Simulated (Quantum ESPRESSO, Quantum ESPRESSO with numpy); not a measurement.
# KMgI3 (invented, perovskite type): band edges, effective masses and transport, part 6 of 6

How do electrons and holes move in KMgI3 (invented, perovskite type)? Find the band edges, their curvature and the transport coefficients against doping.

Quantum ESPRESSO 7.5; DFT PBE, scalar-relativistic, plane waves, GBRV ultrasoft pseudopotentials.

So far. Step 6 (Bands along a path): On this path the gap is indirect, 1.19 eV, with the valence top at R and the conduction bottom at Γ. The least direct gap is 1.68 eV. Step 7 (Curvature at the band edges): The refined gap is 1.187 eV, within a few meV of the value on the ground-state mesh. The valence top is threefold here, which spin–orbit coupling would split.

### Step 8. Transport from the interpolated bands (continued)

Rigid bands, constant relaxation time; rows that the mesh does not resolve are left out; x, y and z agree. Transport, by row, the first 40 of 45 rows:

| T (K) | doping (cm^-3, + holes) | mu - E_VBM (eV) | S x (uV/K) | sigma/tau x (1/(Ω m s)) | kappa_e/tau x (W/(m K s)) | S² sigma/tau x (W/(m K² s)) | R_H, B along z (cm³/C) | Lorenz number (1e-8 V²/K²) | conductivity mass (m_e) | minority/majority carriers | mean S with tau ~ 1/DOS (uV/K) |
| --- | --- | --- | --- | --- | --- | --- | --- | --- | --- | --- | --- |
| 300 | -1.00e21 | 2.284 | -8.5 | 6.42e19 | 4.61e14 | 4.65e9 | -0.00613 | 2.4 | 0.439 | 1.10e-39 | -1.3 |
| 300 | -3.00e20 | 1.768 | -18.4 | 2.49e19 | 1.79e14 | 8.46e9 | -0.0206 | 2.4 | 0.34 | 1.70e-30 | -4.3 |
| 300 | -1.00e20 | 1.498 | -34.5 | 9.77e18 | 6.95e13 | 1.16e10 | -0.0622 | 2.37 | 0.288 | 1.80e-25 | -18 |
| 300 | -3.00e19 | 1.335 | -70.1 | 3.31e18 | 2.26e13 | 1.63e10 | -0.209 | 2.27 | 0.255 | 3.20e-22 | -43.6 |
| 300 | -3.00e18 | 1.202 | -208.6 | 3.68e17 | 2.14e12 | 1.60e10 | -2.09 | 1.94 | 0.23 | 5.70e-19 | -166.1 |
| 300 | -1.00e18 | 1.167 | -296.6 | 1.24e17 | 7.01e11 | 1.09e10 | -6.28 | 1.88 | 0.227 | 6.70e-18 | -250.4 |
| 300 | -1.00e17 | 1.104 | -491.8 | 1.25e16 | 6.95e10 | 3.02e9 | -62.8 | 1.86 | 0.226 | 7.50e-16 | -443.8 |
| 300 | 1.00e17 | 0.2036 | 873.8 | 2.39e15 | 1.08e10 | 1.83e9 | 51.2 | 1.5 | 1.18 | 7.60e-16 | 851.9 |
| 300 | 1.00e18 | 0.1441 | 675.4 | 2.39e16 | 1.08e11 | 1.09e10 | 5.12 | 1.5 | 1.18 | 7.60e-18 | 653.6 |
| 300 | 3.00e18 | 0.1156 | 580.8 | 7.18e16 | 3.23e11 | 2.42e10 | 1.71 | 1.5 | 1.18 | 8.40e-19 | 559 |
| 300 | 1.00e19 | 0.0842 | 477.1 | 2.39e17 | 1.08e12 | 5.44e10 | 0.512 | 1.5 | 1.18 | 7.50e-20 | 455.5 |
| 300 | 3.00e19 | 0.055 | 382.5 | 7.18e17 | 3.25e12 | 1.05e11 | 0.17 | 1.51 | 1.18 | 8.10e-21 | 361.7 |
| 300 | 1.00e20 | 0.0212 | 279.3 | 2.39e18 | 1.10e13 | 1.86e11 | 0.0509 | 1.54 | 1.18 | 6.60e-22 | 260.5 |
| 300 | 3.00e20 | -0.0151 | 186.5 | 7.11e18 | 3.47e13 | 2.47e11 | 0.0168 | 1.63 | 1.19 | 5.40e-23 | 172 |
| 300 | 1.00e21 | -0.0757 | 93.2 | 2.25e19 | 1.29e14 | 1.96e11 | 0.00499 | 1.92 | 1.25 | 1.50e-24 | 84.2 |
| 600 | -3.00e20 | 1.763 | -37.8 | 2.46e19 | 3.52e14 | 3.53e10 | -0.0208 | 2.38 | 0.343 | 3.30e-15 | -13.4 |
| 600 | -1.00e20 | 1.489 | -68.5 | 9.61e18 | 1.31e14 | 4.51e10 | -0.0625 | 2.27 | 0.293 | 2.00e-12 | -38.4 |
| 600 | -3.00e19 | 1.319 | -127.5 | 3.21e18 | 4.01e13 | 5.22e10 | -0.209 | 2.08 | 0.263 | 1.80e-10 | -89.2 |
| 600 | -1.00e19 | 1.223 | -202.5 | 1.12e18 | 1.32e13 | 4.61e10 | -0.628 | 1.95 | 0.251 | 3.40e-9 | -157.5 |
| 600 | -3.00e18 | 1.146 | -298 | 3.44e17 | 3.90e12 | 3.06e10 | -2.1 | 1.89 | 0.246 | 5.10e-8 | -249.7 |
| 600 | -1.00e18 | 1.084 | -390.2 | 1.16e17 | 1.29e12 | 1.76e10 | -6.29 | 1.87 | 0.244 | 5.00e-7 | -340.7 |
| 600 | -1.00e17 | 0.9634 | -587.4 | 1.16e16 | 1.30e11 | 4.00e9 | -62.9 | 1.86 | 0.243 | 5.20e-5 | -537.4 |
| 600 | 1.00e17 | 0.4532 | 936.6 | 2.24e15 | 2.11e10 | 1.96e9 | 49.6 | 1.57 | 1.26 | 5.20e-5 | 882.9 |
| 600 | 1.00e18 | 0.3341 | 738.8 | 2.24e16 | 1.91e11 | 1.22e10 | 4.97 | 1.42 | 1.26 | 5.20e-7 | 721.8 |
| 600 | 3.00e18 | 0.2772 | 644.2 | 6.71e16 | 5.72e11 | 2.78e10 | 1.66 | 1.42 | 1.26 | 5.80e-8 | 627.5 |
| 600 | 1.00e19 | 0.2147 | 540.4 | 2.24e17 | 1.91e12 | 6.53e10 | 0.497 | 1.42 | 1.26 | 5.20e-9 | 523.8 |
| 600 | 3.00e19 | 0.1573 | 445.8 | 6.70e17 | 5.74e12 | 1.33e11 | 0.166 | 1.43 | 1.26 | 5.70e-10 | 429.3 |
| 600 | 1.00e20 | 0.0927 | 342.3 | 2.23e18 | 1.93e13 | 2.61e11 | 0.0496 | 1.44 | 1.27 | 4.90e-11 | 326 |
| 600 | 3.00e20 | 0.0291 | 248.3 | 6.62e18 | 5.91e13 | 4.08e11 | 0.0164 | 1.49 | 1.28 | 4.80e-12 | 232.6 |
| 600 | 1.00e21 | -0.0581 | 148 | 2.12e19 | 2.10e14 | 4.66e11 | 0.00484 | 1.64 | 1.33 | 2.60e-13 | 132.8 |
| 900 | -3.00e20 | 1.754 | -56.3 | 2.44e19 | 5.07e14 | 7.72e10 | -0.0208 | 2.31 | 0.347 | 5.30e-10 | -22.4 |
| 900 | -1.00e20 | 1.474 | -99.5 | 9.40e18 | 1.83e14 | 9.32e10 | -0.0627 | 2.16 | 0.3 | 5.90e-8 | -59.4 |
| 900 | -3.00e19 | 1.289 | -172.3 | 3.09e18 | 5.54e13 | 9.16e10 | -0.21 | 1.99 | 0.274 | 2.10e-6 | -126.2 |
| 900 | -1.00e19 | 1.173 | -255 | 1.07e18 | 1.84e13 | 6.94e10 | -0.63 | 1.91 | 0.264 | 2.90e-5 | -205.2 |
| 900 | -3.00e18 | 1.069 | -353.9 | 3.25e17 | 5.54e12 | 4.07e10 | -2.1 | 1.9 | 0.26 | 3.70e-4 | -302.5 |
| 900 | -1.00e18 | 0.9802 | -445.9 | 1.09e17 | 2.02e12 | 2.17e10 | -6.28 | 2.06 | 0.259 | 0.0035 | -395 |
| 900 | -1.00e17 | 0.8188 | -556.1 | 1.45e16 | 1.69e12 | 4.48e9 | -45.3 | 13 | - | 0.22 | -570.5 |
| 900 | 1.00e17 | 0.7003 | 42.7 | 5.68e15 | 3.80e12 | 10400000 | -56.3 | 74.4 | - | 0.22 | -676.4 |
| 900 | 1.00e18 | 0.5405 | 745.2 | 2.12e16 | 1.26e12 | 1.18e10 | 4.03 | 6.62 | 1.33 | 0.0035 | -54.3 |
| 900 | 3.00e18 | 0.4554 | 678.4 | 6.24e16 | 1.12e12 | 2.87e10 | 1.57 | 2 | 1.36 | 3.90e-4 | 498.8 |

Mean of the diagonal. Table of Seebeck coefficient by p-type doping:

| p-type doping (cm^-3) | 300 K (μV/K) | 600 K (μV/K) | 900 K (μV/K) |
| --- | --- | --- | --- |
| 1.0e17 | 874 | 937 | 42.7 |
| 1.0e18 | 675 | 739 | 745 |
| 3.0e18 | 581 | 644 | 678 |
| 1.0e19 | 477 | 540 | 578 |
| 3.0e19 | 382 | 446 | 484 |
| 1.0e20 | 279 | 342 | 380 |
| 3.0e20 | 186 | 248 | 286 |
| 1.0e21 | 93.2 | 148 | 184 |

The density of states has structure finer than the step of the table below, so its rows give means over 0.1 eV, whole bins alone (the curve runs from -1.5 to 2.68 eV). Peaks (eV: height): -1.34: 6.39, -1.22: 11.4, -0.76: 10, -0.64: 10.1, -0.50: 11.3, -0.38: 6.97, -0.30: 5.14.

The density of states by energy, zero at the valence-band maximum; means over each step:

| energy (eV) | density of states (states/eV/cell) |
| --- | --- |
| -1.4 | 4.68 |
| -1.3 | 6.02 |
| -1.2 | 9.78 |
| -1.1 | 7.12 |
| -1.0 | 5.17 |
| -0.9 | 5.27 |
| -0.8 | 8.28 |
| -0.7 | 9.22 |
| -0.6 | 9.08 |
| -0.5 | 9.19 |
| -0.4 | 6.39 |
| -0.3 | 4.36 |
| -0.2 | 3.46 |
| -0.1 | 3.18 |
| 0.0 | 1.13 |
| 0.1 | 0 |
| 0.2 | 0 |
| 0.3 | 0 |
| 0.4 | 0 |
| 0.5 | 0 |
| 0.6 | 0 |
| 0.7 | 0 |
| 0.8 | 0 |
| 0.9 | 0 |
| 1.0 | 0 |
| 1.1 | 0 |
| 1.2 | 0.0153 |
| 1.3 | 0.0504 |
| 1.4 | 0.0789 |
| 1.5 | 0.111 |
| 1.6 | 0.140 |
| 1.7 | 0.172 |
| 1.8 | 0.195 |
| 1.9 | 0.223 |
| 2.0 | 0.257 |
| 2.1 | 0.302 |
| 2.2 | 0.327 |
| 2.3 | 0.374 |
| 2.4 | 0.410 |
| 2.5 | 0.458 |
| 2.6 | 0.502 |

The hot, lightly doped rows show conduction by both carriers. Its onset is set by the gap, which a semilocal level does not get right.

Settings: bands on 8×8×8 points, 274 star functions (5 a point), sums on 55×55×55; no shift of the gap.

The thermal density-of-states mass of electrons, 0.21 mₑ, agrees with 0.21 mₑ from the curvature and the valley count.

### Step 9. What came out

| Quantity | Value |
| --- | --- |
| gap | 1.187 eV, indirect |
| valence-band maximum | R |
| conduction-band minimum | Γ |
| electron masses (mₑ) | 0.212, 0.212, 0.212 |
| hole masses along [100], from the top branch down (mₑ) | 22, 0.551, 0.551 |
| hole masses along [111], from the top branch down (mₑ) | 1.35, 0.682, 0.682 |
| Seebeck coefficient at 300 K, p-type 1e19 cm⁻³ (x, y, z) | 477, 477, 477 µV/K |

In words: KMgI3 (invented, perovskite type) has an indirect gap of 1.19 eV at this level, from R to Γ, with conductivity masses of 0.21 mₑ (from the curvature) for electrons and 1.2 mₑ (thermal average) for holes. The conduction valley is nearly isotropic. The valence top is 3-fold degenerate, so holes have several branches whose masses depend on direction. Spin–orbit coupling, left out here, would split a branch off, which lowers the hole density of states and the p-type Seebeck coefficient. At 1e20 cm⁻³ and 300 K the power factor over τ is larger for holes, by a factor of 16; equal relaxation times are assumed, which favours heavy bands. At low doping and high temperature, carriers excited across this gap cut the Seebeck coefficient and raise the Lorenz number. Between 1e17 and 1e18 cm⁻³ the Seebeck coefficient of holes falls by 198 µV/K, the (k/e) ln 10 = 198 µV/K a decade of a non-degenerate gas. At 300 K and 1e18 cm⁻³ the holes give a Lorenz number of 1.50e-8 V²/K², against 1.86e-8 for one parabolic band: bands that are flat along one direction or narrow against kT pull it down (1.49e-8 in two dimensions). Semilocal functionals usually give gaps that are too small, and light masses that are too light along with them. Spin–orbit coupling is left out, which can shift and split bands of the heavier elements. The structure was built on a prototype and is not known to exist; its stability against other structures was not tested. A zone-centre mode is imaginary: this structure is unstable and would distort.

Measured cost of this study's runs, whether or not they are used above (Quantum ESPRESSO's pw.x, PBE, KMgI3, 5 atoms, cutoff 45 Ry), all on 4 MPI ranks of Arm Neoverse V2, shared host:

| run | k-mesh | dense mesh | runs | wall time |
| --- | --- | --- | --- | --- |
| SCF | 4×4×4 | – | 2 | 16 to 21 s each |
| cell relaxation | 4×4×4 | – | 1 | 1.7 min |
| states at fixed density | 8×8×8 | 8×8×8 | 1 | 37 s |
| bands at fixed density | – | – | 2 | 52 s to 2.7 min each |

Each time is that of one step. Some steps read the files of earlier runs, which need not all be listed here.

[Hosts, paths, dates, database ids (printed as entryN), source tags and the programs' standing remarks are cut or masked in the printed files.]
